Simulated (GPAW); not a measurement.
## Cr2CO2 MXene monolayer: dipole along the normal against field, fitted and tested on a withheld row

System: Cr2CO2 MXene monolayer, 2 O, 2 Cr and 1 C in the cell. Cell as run: a = 2.886, b = 2.886, c = 18.474 Å, angles 90.0, 90.0, 120.0°, 5 atoms. From the study “Screening of a field by Cr2CO2 MXene monolayer”.

Method: GPAW, PAW setups; layer in a repeated cell with vacuum, relaxation of atoms and in-plane cell; induced dipole against applied field (GPAW 26.7.0). Settings shared by all rows: cutoff 500 eV. One magnetic start was tried; another order may lie lower. The layer's cell and atoms come from the relaxation; spin-orbit coupling and temperature are left out.

The table, with one value held back:

```csv
field (V/Å),dipole along the normal (e·Å)
-0.2,-0.0443
-0.1,-0.0221
-0.05,-0.0111
0,?
0.05,0.0111
0.1,0.0221
0.2,0.0443
0.3,0.0664
```

Q: Fit the rows given and predict the dipole along the normal at field = 0 V/Å.

**Law.** In a weak field the induced dipole is proportional to the field, so the points should lie on a straight line whose intercept is the permanent dipole. In symbols, p = c0 + c1 F, with dipole along the normal in e·Å.

**Fit.** Least squares on 7 rows: the means are 0.0428571 for F and 0.00948571 for the value; the sums about the means are Sxx = 0.182143 and Sxy = 0.0403243. So c1 = Sxy/Sxx = 0.221388 and c0 = 0.00948571 − c1 × 0.0428571 = -2.3529e-6.

```csv
field (V/Å),computed,fit,computed − fit
-0.2,-0.0443,-0.04428,-0.00002
-0.1,-0.0221,-0.02214,0.00004
-0.05,-0.0111,-0.01107,-0.00003
0.05,0.0111,0.01107,0.00003
0.1,0.0221,0.02214,-0.00004
0.2,0.0443,0.04428,0.00002
0.3,0.0664,0.06641,-0.00001
```

The slope, 0.221 e Å²/V, is the response of the cell; times 14.40 eV Å it is a polarisability volume α of 3.19 Å³. Over the cell's area of 7.211 Å², 4πα/A = 5.56 Å, which in a slab model is d (1 − 1/ε).

**Prediction.** At field = 0 V/Å the law predicts 0.00000 e·Å. The computed value is -0.0002 e·Å, 0.00020 below the prediction. The row lies between fitted rows, so this is an interpolation. The miss is 6.7 times the rms residual of the fit, 0.00003.

Wall times in the study that this comes from, which may hold more runs than are used here (GPAW, whole script, PBE, spin-polarised, Cr2CO2, 5 atoms, k-mesh 12×12, cutoff 500 eV): 8 runs, 46 s to 5.7 min each, on 1 thread of Intel Xeon Platinum 8375C at 2.90GHz (Ice Lake), shared host.

[Logs are printed without paths, hosts, clocks, repeated set-up lines and the standing remarks that a program may print on its own settings, such as how far it seeks lower states.]

[Hosts, paths, dates, database ids (printed as entryN), source tags and the programs' standing remarks are cut or masked in the printed files.]
